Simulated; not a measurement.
# I(V) of Ir(100) / 5 layers LiF / Ir(100)

How much leaks through the barrier in Ir(100) / 5 layers LiF / Ir(100)?

Main program and level: unnamed code; plane-wave DFT, PBE+D3(BJ), PAW files; relaxation of a short slab with its lowest layers held; PAW set soft_1, in the first sound run; inputs show where later runs differ.

**1. The starting structure**

The cell holds 18 atoms: 8 Ir, 5 F and 5 Li. Its edges and angles: a = 2.715 Å, b = 2.715 Å, c = 40.762 Å, α = 90.0°, β = 90.0°, γ = 90.0°. It derives from LiF and Ir. Vacuum lies along c.

**2. Relaxation of a short slab**

The distances at the junction aren't known in advance. A short slab of four layers a side finds them cheaply; its lowest layers are held. D3(BJ) dispersion is added in case the barrier binds weakly; it also acts between the metal's atoms, where it tends to overbind.

input.yaml reads:

```yaml
crystal:
  lattice:
    - [2.7148657757, 0.0, 0.0]
    - [0.0, 2.7148657757, 0.0]
    - [0.0, 0.0, 40.7615380216]
  atoms:
    - { symbol: Ir, position: [0.5, 0.5, 0.147197586] }
    - { symbol: Ir, position: [0.0, 0.0, 0.1942934537] }
    - { symbol: Ir, position: [0.5, 0.5, 0.2413893213] }
    - { symbol: Ir, position: [0.0, 0.0, 0.288485189] }
    - { symbol: F, position: [0.0, 0.0, 0.3596306889] }
    - { symbol: Li, position: [0.5, 0.5, 0.3596306889] }
    - { symbol: F, position: [0.5, 0.5, 0.4114156462] }
    - { symbol: Li, position: [0.0, 0.0, 0.4114156462] }
    - { symbol: F, position: [0.0, 0.0, 0.4632006035] }
    - { symbol: Li, position: [0.5, 0.5, 0.4632006035] }
    - { symbol: F, position: [0.5, 0.5, 0.5149855608] }
    - { symbol: Li, position: [0.0, 0.0, 0.5149855608] }
    - { symbol: F, position: [0.0, 0.0, 0.5667705181] }
    - { symbol: Li, position: [0.5, 0.5, 0.5667705181] }
    - { symbol: Ir, position: [0.0, 0.0, 0.637916018] }
    - { symbol: Ir, position: [0.5, 0.5, 0.6850118856] }
    - { symbol: Ir, position: [0.0, 0.0, 0.7321077533] }
    - { symbol: Ir, position: [0.5, 0.5, 0.7792036209] }
kpoints:
  mp_grid: { grid: [9, 9, 1] }
hamiltonian:
  xc: pbe
  dispersion: d3bj
  pseudopotentials: { kind: paw, paw: { folder: soft_1 } }
scf:
  occupations: { method: fermi_dirac, width: 0.1 }
relax:
  f_tol: 0.03
  max_steps: 80
  constraints: [{ sites: [0, 1] }]
output:
  write_potential: true
  write_density: true
  volumetric_format: npy
```

Launch:

```console
dft run input.yaml --threads 4 --pin off --max-ram 15360MiB --backend cpu --events-out ev --progress --plain --runs-dir out
```

Numbers of over 12 decimals in the logs are rounded to 6 here.

The program printed:

```text
Warning: crystal.symmetry: narrowed to the stabiliser of the relax constraints — unitary ops 16 → 8; lowered at sites 0, 1, 16, 17 (the operations that carried what is held of a site onto what its image site leaves free; the constrained walk keeps no symmetry that its constraints do not admit)
Engine: dft, aarch64-unknown-linux-gnu
Pseudopotentials: kind: paw
Pseudopotential: Ir, paw, valence charge 17, recommended cutoff 420 eV (normal), soft_1/Ir.paw
Pseudopotential: F, paw, valence charge 7, recommended cutoff 420 eV (normal), soft_1/F.paw
Pseudopotential: Li, paw, valence charge 3, recommended cutoff 420 eV (normal), soft_1/Li.paw
Functional definition: PBE
  parameter kappa = 0.804
  parameter beta = 0.066725
  exchange = pbe_x(kappa = kappa, mu = beta*pi^2/3)
  correlation = pbe_c(beta = beta)
Crystal: 18 atoms, lattice volume = 300.433 Å³
Basis set: ecut = 420 eV, 6005 PW (Γ), exchange–correlation on 40×40×576 points (8 copies of the dense FFT grid, shifted against one another)
Bands: 112, of which v1, the nominal top of the filled ones, is band 93 counted from 1 (92 counted from 0)
Symmetry: 8 space group operations
k-points: 15 of 81
Non-local potential: Ir, projectors of the file, l = 0: 3, l = 1: 2, l = 2: 2, l = 3: 1
Non-local potential: F, projectors of the file, l = 0: 2, l = 1: 2, l = 2: 1
Non-local potential: Li, projectors of the file, l = 0: 3, l = 1: 2, l = 2: 1
PAW form: soft (Blöchl's): semilocal exchange-correlation on the pseudo side does not see the compensation charge
PAW one-centre angular grid: Ir, 590 points (default); XC on 64 Gauss nodes
PAW one-centre angular grid: F, 110 points (default); XC on 64 Gauss nodes
PAW one-centre angular grid: Li, 110 points (default); XC on 96 Gauss nodes
Initial density: superposition of atomic densities (neutral atoms: chi_scale 0, normalization atom)
Initial wavefunctions: pseudopotential atomic-orbital guess
Functional: x = pbe(κ = 0.804, μ = 0.219515), c = pbe(β = 0.066725)
SCF iter   1: F=—  HF=-100580.890812 eV  |F-HF|=—  |Δ(HF+E_count)|=         —  Δρ=6.92e-2  dr2=3.53e1  ethr=3.10e-3  ⟨swp⟩=7.7  Hψ=6973  notcnv=0  defer=13
preconditioner: auto → LDOS  [metal: Δε(μ)=0.020 eV  Ē_g=8.690 eV  σ=0.100 eV  W_gap=0.05  n_scr=84 (ndim 8)  ℏωp=21.6 eV  f_vac=0.285  D(μ)=11.61/eV (n_scr^D=102)  β→1.0]
SCF iter   2: F=—  HF=-100582.628467 eV  |F-HF|=—  |Δ(HF+E_count)|=    1.74e0  Δρ=1.10e-1  dr2=2.38e1  ethr=3.10e-3  ⟨swp⟩=3.7  Hψ=4087  notcnv=0  defer=57
SCF iter   3: F=—  HF=-100576.378262 eV  |F-HF|=—  |Δ(HF+E_count)|=    6.25e0  Δρ=1.95e-2  dr2=1.38e0  ethr=3.10e-3  ⟨swp⟩=2.2  Hψ=3002  notcnv=0  defer=64
SCF iter   4: F=—  HF=-100576.175711 eV  |F-HF|=—  |Δ(HF+E_count)|=   2.03e-1  Δρ=5.68e-3  dr2=4.30e-1  ethr=7.40e-4  ⟨swp⟩=2.3  Hψ=2831  notcnv=0  defer=69
SCF iter   5: F=—  HF=-100576.134319 eV  |F-HF|=—  |Δ(HF+E_count)|=   4.14e-2  Δρ=1.65e-3  dr2=6.37e-2  ethr=2.31e-4  ⟨swp⟩=2.1  Hψ=2588  notcnv=0  defer=71
SCF iter   6: F=—  HF=-100576.134320 eV  |F-HF|=—  |Δ(HF+E_count)|=   8.39e-7  Δρ=7.74e-4  dr2=3.49e-3  ethr=3.43e-5  ⟨swp⟩=2.0  Hψ=2112  notcnv=0  defer=71
SCF iter   7: F=—  HF=-100576.133795 eV  |F-HF|=—  |Δ(HF+E_count)|=   5.25e-4  Δρ=3.52e-4  dr2=3.63e-4  ethr=1.88e-6  ⟨swp⟩=2.3  Hψ=2804  notcnv=0  defer=71
SCF iter   8: F=—  HF=-100576.133751 eV  |F-HF|=—  |Δ(HF+E_count)|=   4.41e-5  Δρ=1.22e-4  dr2=3.78e-5  ethr=1.95e-7  ⟨swp⟩=2.7  Hψ=2542  notcnv=0  defer=71
SCF iter   9: F=-100576.133744 eV  HF=-100576.133747 eV  |F-HF|=3.06e-6  |Δ(HF+E_count)|=   3.37e-6  Δρ=4.75e-5  dr2=7.82e-6  ethr=1.21e-8  ⟨swp⟩=12.8  Hψ=16041  notcnv=0
SCF 1 converged in 9 iterations: F = -100576.133744 eV  dr2 = 7.82e-6
  greatest PAW one-centre occupation: 1.000 electrons in one spin orbital (limit 2), on the Ir atom at site 15 (counted from 0), in its partial waves of l = 0
relax step   1: F+E_penalty+E_count = -100576.13374435 eV  Δ(F+E_penalty+E_count) = +0.000e0 eV  max|allowed force component| = 7.969e-1 eV/Å  Δτ_max = 0.0000 Å  (9 SCF iters, dr2 threshold 2.25e-5 eV, accepted)
Initial density: handed on by an earlier stage of this run
Initial wavefunctions: those handed on with the density
iter 1 solved again at ethr=2.09e-3 eV; its pass at ethr=3.10e-3 eV (dr2=3.90e0 eV) is discarded
SCF iter   1: F=—  HF=-100576.199448 eV  |F-HF|=—  |Δ(HF+E_count)|=         —  Δρ=9.98e-3  dr2=3.91e0  ethr=2.09e-3  ⟨swp⟩=1.0  Hψ=6486  notcnv=0  defer=30
preconditioner: auto → LDOS  [metal: Δε(μ)=0.046 eV  Ē_g=9.557 eV  σ=0.100 eV  W_gap=0.11  n_scr=84 (ndim 8)  ℏωp=22.7 eV  f_vac=0.295  D(μ)=12.41/eV (n_scr^D=110)  β→1.0]
SCF iter   2: F=—  HF=-100576.176588 eV  |F-HF|=—  |Δ(HF+E_count)|=   2.29e-2  Δρ=4.46e-3  dr2=1.74e-1  ethr=2.09e-3  ⟨swp⟩=2.0  Hψ=1786  notcnv=0  defer=30
SCF iter   3: F=—  HF=-100576.149518 eV  |F-HF|=—  |Δ(HF+E_count)|=   2.71e-2  Δρ=2.01e-3  dr2=2.77e-2  ethr=9.34e-5  ⟨swp⟩=2.9  Hψ=3694  notcnv=0  defer=56
SCF iter   4: F=—  HF=-100576.142929 eV  |F-HF|=—  |Δ(HF+E_count)|=   6.59e-3  Δρ=4.98e-4  dr2=3.32e-3  ethr=1.49e-5  ⟨swp⟩=2.9  Hψ=3211  notcnv=0  defer=58
SCF iter   5: F=—  HF=-100576.142743 eV  |F-HF|=—  |Δ(HF+E_count)|=   1.86e-4  Δρ=2.29e-4  dr2=5.77e-4  ethr=1.79e-6  ⟨swp⟩=2.1  Hψ=2410  notcnv=0  defer=58
SCF iter   6: F=—  HF=-100576.142757 eV  |F-HF|=—  |Δ(HF+E_count)|=   1.43e-5  Δρ=7.57e-5  dr2=4.87e-5  ethr=3.10e-7  ⟨swp⟩=1.9  Hψ=2048  notcnv=0  defer=58
SCF iter   7: F=-100576.142757 eV  HF=-100576.142760 eV  |F-HF|=2.75e-6  |Δ(HF+E_count)|=   2.47e-6  Δρ=2.28e-5  dr2=4.27e-6  ethr=2.13e-8  ⟨swp⟩=12.5  Hψ=16392  notcnv=0
SCF 2 converged in 7 iterations: F = -100576.142757 eV  dr2 = 4.27e-6
  greatest PAW one-centre occupation: 1.000 electrons in one spin orbital (limit 2), on the Ir atom at site 2 (counted from 0), in its partial waves of l = 0
relax step   2: F+E_penalty+E_count = -100576.14275678 eV  Δ(F+E_penalty+E_count) = -9.012e-3 eV  max|allowed force component| = 9.077e-1 eV/Å  Δτ_max = 0.1917 Å  (7 SCF iters, dr2 threshold 3.97e-5 eV, accepted)
iter 1 solved again at ethr=5.98e-4 eV; its pass at ethr=3.10e-3 eV (dr2=1.11e0 eV) is discarded
SCF iter   1: F=—  HF=-100576.278232 eV  |F-HF|=—  |Δ(HF+E_count)|=         —  Δρ=9.50e-3  dr2=1.11e0  ethr=5.98e-4  ⟨swp⟩=1.1  Hψ=6127  notcnv=0  defer=47
preconditioner: auto → LDOS  [metal: Δε(μ)=0.039 eV  Ē_g=9.441 eV  σ=0.100 eV  W_gap=0.10  n_scr=84 (ndim 8)  ℏωp=22.7 eV  f_vac=0.294  D(μ)=12.44/eV (n_scr^D=110)  β→1.0]
SCF iter   2: F=—  HF=-100576.247805 eV  |F-HF|=—  |Δ(HF+E_count)|=   3.04e-2  Δρ=3.22e-3  dr2=1.17e-1  ethr=5.98e-4  ⟨swp⟩=2.1  Hψ=2031  notcnv=0  defer=47
SCF iter   3: F=—  HF=-100576.243257 eV  |F-HF|=—  |Δ(HF+E_count)|=   4.55e-3  Δρ=2.33e-3  dr2=2.74e-2  ethr=6.31e-5  ⟨swp⟩=2.4  Hψ=3245  notcnv=0  defer=54
SCF iter   4: F=—  HF=-100576.236857 eV  |F-HF|=—  |Δ(HF+E_count)|=   6.40e-3  Δρ=6.04e-4  dr2=2.67e-3  ethr=1.47e-5  ⟨swp⟩=2.9  Hψ=3408  notcnv=0  defer=54
SCF iter   5: F=—  HF=-100576.236459 eV  |F-HF|=—  |Δ(HF+E_count)|=   3.98e-4  Δρ=2.37e-4  dr2=2.18e-4  ethr=1.44e-6  ⟨swp⟩=2.7  Hψ=2695  notcnv=0  defer=54
SCF iter   6: F=-100576.236446 eV  HF=-100576.236477 eV  |F-HF|=3.04e-5  |Δ(HF+E_count)|=   1.73e-5  Δρ=6.96e-5  dr2=4.13e-5  ethr=2.77e-8  ⟨swp⟩=11.1  Hψ=16255  notcnv=0
SCF 3 converged in 6 iterations: F = -100576.236446 eV  dr2 = 4.13e-5
relax step   3: F+E_penalty+E_count = -100576.23644620 eV  Δ(F+E_penalty+E_count) = -9.369e-2 eV  max|allowed force component| = 1.348e-1 eV/Å  Δτ_max = 0.1926 Å  (6 SCF iters, dr2 threshold 5.15e-5 eV, accepted)
[...]
relax step   4: F+E_penalty+E_count = -100576.24316878 eV  Δ(F+E_penalty+E_count) = -6.723e-3 eV  max|allowed force component| = 5.984e-2 eV/Å  Δτ_max = 0.0575 Å  (8 SCF iters, dr2 threshold 1.14e-6 eV, accepted)
[...]
relax step   5: F+E_penalty+E_count = -100576.25666489 eV  Δ(F+E_penalty+E_count) = -1.350e-2 eV  max|allowed force component| = 4.086e-2 eV/Å  Δτ_max = 0.1955 Å  (10 SCF iters, accepted)
[...]
relax step   6: F+E_penalty+E_count = -100576.26401161 eV  Δ(F+E_penalty+E_count) = -7.347e-3 eV  max|allowed force component| = 3.645e-2 eV/Å  Δτ_max = 0.1955 Å  (10 SCF iters, accepted)
SCF iter   1: F=—  HF=-100576.274613 eV  |F-HF|=—  |Δ(HF+E_count)|=         —  Δρ=3.89e-3  dr2=3.37e-1  ethr=2.39e-3  ⟨swp⟩=3.9  Hψ=3430  notcnv=0  defer=51
preconditioner: auto → LDOS  [metal: Δε(μ)=0.063 eV  Ē_g=9.614 eV  σ=0.100 eV  W_gap=0.16  n_scr=84 (ndim 8)  ℏωp=22.7 eV  f_vac=0.305  D(μ)=12.50/eV (n_scr^D=110)  β→1.0]
SCF iter   2: F=—  HF=-100576.267682 eV  |F-HF|=—  |Δ(HF+E_count)|=   6.93e-3  Δρ=1.75e-3  dr2=2.12e-2  ethr=1.81e-4  ⟨swp⟩=1.6  Hψ=2026  notcnv=0  defer=62
SCF iter   3: F=—  HF=-100576.265221 eV  |F-HF|=—  |Δ(HF+E_count)|=   2.46e-3  Δρ=7.98e-4  dr2=3.02e-3  ethr=1.14e-5  ⟨swp⟩=2.1  Hψ=2482  notcnv=0  defer=62
SCF iter   4: F=—  HF=-100576.264876 eV  |F-HF|=—  |Δ(HF+E_count)|=   3.45e-4  Δρ=3.58e-4  dr2=7.76e-4  ethr=1.62e-6  ⟨swp⟩=2.7  Hψ=2652  notcnv=0  defer=62
SCF iter   5: F=—  HF=-100576.264795 eV  |F-HF|=—  |Δ(HF+E_count)|=   8.09e-5  Δρ=1.24e-4  dr2=1.39e-4  ethr=4.17e-7  ⟨swp⟩=2.0  Hψ=2316  notcnv=0  defer=62
SCF iter   6: F=—  HF=-100576.264771 eV  |F-HF|=—  |Δ(HF+E_count)|=   2.42e-5  Δρ=4.39e-5  dr2=2.01e-5  ethr=7.45e-8  ⟨swp⟩=2.0  Hψ=2041  notcnv=0  defer=62
SCF iter   7: F=—  HF=-100576.264700 eV  |F-HF|=—  |Δ(HF+E_count)|=   7.06e-5  Δρ=1.74e-5  dr2=1.80e-6  ethr=1.08e-8  ⟨swp⟩=2.2  Hψ=2580  notcnv=0  defer=62
SCF iter   8: F=—  HF=-100576.264700 eV  |F-HF|=—  |Δ(HF+E_count)|=   1.68e-7  Δρ=6.36e-6  dr2=2.48e-7  ethr=9.68e-10  ⟨swp⟩=2.0  Hψ=2336  notcnv=0  defer=62
SCF iter   9: F=-100576.264700 eV  HF=-100576.264700 eV  |F-HF|=4.66e-10  |Δ(HF+E_count)|=   1.19e-7  Δρ=1.94e-6  dr2=2.61e-8  ethr=5.38e-11  ⟨swp⟩=10.1  Hψ=12084  notcnv=0
SCF 7 converged in 9 iterations: F = -100576.264700 eV  dr2 = 2.61e-8
relax step   7: F+E_penalty+E_count = -100576.26470033 eV  Δ(F+E_penalty+E_count) = -6.887e-4 eV  max|allowed force component| = 1.832e-2 eV/Å  Δτ_max = 0.0534 Å  (9 SCF iters, accepted)
NSCF: frozen V_eff on 15 k-points
the band table was solved once a step of the walk had ended and its energy, with any forces and stress, was formed, with the checks that follow a solve (8878 applications of the Hamiltonian). They found nothing against the state; the energy, forces and stress were not computed again (output.eigenvalues in the input reference)
WARN: The output density's exchange-correlation potential varies sharply where the density is thin. Do not read a vacuum level from v_tot or v_xc, or from such a field of the output density. On a cell that repeats whose density bears no net charge and no dipole along the vacuum's axis use v_es (v_loc + v_h of the components); under efield.dipole_correction with no amplitude use v_es + v_field, which holds any externa [...]
SCF converged after 9 iterations
Free energy (F): -100576.264700 eV
Harris-Foulkes:  -100576.264700 eV  (|F-HF|=4.66e-10)
Internal energy: -100575.869914 eV  (E = F + TS)
E sigma→0 (E₀):  -100576.067307 eV
Entropy (-TS):   -0.394787 eV (-21.933 meV/atom)
Fermi energy:    8.989192 eV
--- Per-component energies (eV) ---
  E_band       = -3267.435453
  E_kinetic    = 5399.514666
  E_local      = -244436.856119  (includes V_loc(G=0)·N_el)
  E_nonlocal   = 1861.631158
  E_hartree    = 119607.428321
  E_xc         = -2272.989455
  E_vxc        = -2606.324591  (∫ρ·V_xc dr)
  E_paw        = -75269.498378  (= ΣΔE_a)
  E_vpaw       = -2700.255735  (= ΣTr[D̂ρ^β])
  E_aug_tail   = 0.007485  (compensation charges beyond the density's cutoff)
  E_ewald      = 94541.341543
  E_disp       = -6.449135  (pairwise vdW)
  E_smearing   = -0.394787  (= −TS)
  E_closure    = -0.000000  (closes the sum)
  Σ components = -100576.264700   (vs F -100576.264700, Δ=0.00e0)
--- Forces (eV/Å), atoms counted from 1 ---
  atom   1  Ir     0.00000000     0.00000000     0.79400112
  atom   2  Ir     0.00000000     0.00000000    -0.78784236
  atom   3  Ir    -0.00000000     0.00000000     0.00086960
  atom   4  Ir     0.00000000     0.00000000    -0.01062664
  atom   5  F     -0.00000000     0.00000000     0.00260259
  atom   6  Li    -0.00000000     0.00000000     0.00662605
  atom   7  F     -0.00000000     0.00000000    -0.01237627
  atom   8  Li    -0.00000000     0.00000000     0.00846408
  atom   9  F      0.00000000     0.00000000    -0.01248029
  atom  10  Li    -0.00000000     0.00000000     0.00850678
  atom  11  F     -0.00000000     0.00000000    -0.01626724
  atom  12  Li    -0.00000000     0.00000000     0.01831862
  atom  13  F      0.00000000     0.00000000     0.00687742
  atom  14  Li    -0.00000000     0.00000000    -0.00777970
  atom  15  Ir    -0.00000000     0.00000000     0.00655883
  atom  16  Ir    -0.00000000     0.00000000    -0.01588262
  atom  17  Ir    -0.00000000     0.00000000     0.01424256
  atom  18  Ir    -0.00000000     0.00000000    -0.00370353
  max |Σ_I F_I| component: 1.09e-4 eV/Å
--- Band table (eV; the first three rows and the last of 15) ---
  k-point 0: bands = [... 89 lower, 8.6652, 8.8304, 8.8334, 8.8334, 8.8543, 8.8543, 9.2528, 9.3479, ... 15 higher]
  k-point 1: bands = [... 89 lower, 7.9604, 8.0394, 8.0660, 8.1393, 8.9197, 8.9395, 9.2704, 9.3086, ... 15 higher]
  k-point 2: bands = [... 89 lower, 7.9789, 8.0011, 8.1483, 8.1500, 8.8602, 8.8875, 9.1002, 9.1126, ... 15 higher]
  k-point 14: bands = [... 89 lower, 9.7462, 9.7733, 10.1285, 10.1849, 10.6157, 10.6614, 10.8476, 10.9003, ... 15 higher]
--- Relaxed structure (7 steps of the walk, 7 accepted, 0 SCFs on fresh bases) ---
  F+E_penalty+E_count = -100576.26470033 eV   max|allowed force component| = 1.832e-2 eV/Å
  atoms:
    - { symbol: Ir, position: [0.5, 0.5, 0.147198] }
    - { symbol: Ir, position: [0.0, 0.0, 0.194293] }
    - { symbol: Ir, position: [0.5, 0.5, 0.241812] }
    - { symbol: Ir, position: [0, 0.0, 0.287139] }
    - { symbol: F, position: [0, 0.0, 0.354116] }
    - { symbol: Li, position: [0.5, 0.5, 0.352999] }
    - { symbol: F, position: [0.5, 0.5, 0.404673] }
    - { symbol: Li, position: [0, 0.0, 0.404551] }
    - { symbol: F, position: [0, 0.0, 0.455312] }
    - { symbol: Li, position: [0.5, 0.5, 0.455044] }
    - { symbol: F, position: [0.5, 0.5, 0.505943] }
    - { symbol: Li, position: [0, 0.0, 0.505462] }
    - { symbol: F, position: [0, 0.0, 0.556371] }
    - { symbol: Li, position: [0.5, 0.5, 0.556987] }
    - { symbol: Ir, position: [0, 0.0, 0.622949] }
    - { symbol: Ir, position: [0.5, 0.5, 0.668194] }
    - { symbol: Ir, position: [0, 0.0, 0.716173] }
    - { symbol: Ir, position: [0.5, 0.5, 0.761304] }
```

Elapsed: 2.1 min, on 4 threads of Arm Neoverse V1, shared host; peak memory 1.1 GiB.

This run has no spin polarisation, although Ir can carry a moment.

The steps of the relaxation:

```tsv
step	energy less that of the first step (eV)	largest force component (eV/Å)
1	0.0000	0.7969
2	-0.0090	0.9077
3	-0.1027	0.1348
4	-0.1094	0.0598
5	-0.1229	0.0409
6	-0.1303	0.0364
7	-0.1310	0.0183
```

The atoms that moved most (Å):

```tsv
atom	dx	dy	dz	length
Ir18	0.000	0.000	-0.730	0.730
Ir16	0.000	0.000	-0.686	0.686
Ir17	0.000	0.000	-0.650	0.650
Ir15	0.000	0.000	-0.610	0.610
F13	0.000	0.000	-0.424	0.424
Li14	0.000	0.000	-0.399	0.399
Li12	0.000	0.000	-0.388	0.388
F11	0.000	0.000	-0.369	0.369
```

This step gave:

- free energy: -100576.2647 eV
- energy at zero smearing: -100576.0673 eV
- Fermi energy: 8.989 eV

The largest force component on a free atom ends at 0.018 eV/Å, under the tolerance of 0.03, after 7 steps.

[end of part 1 of 2]

[Logs are printed without paths, hosts, clocks, repeated set-up lines and the standing remarks that a program may print on its own settings, such as how far it seeks lower states.]

[Hosts, paths, dates, database ids (printed as entryN), source tags and the programs' standing remarks are cut or masked in the printed files.]
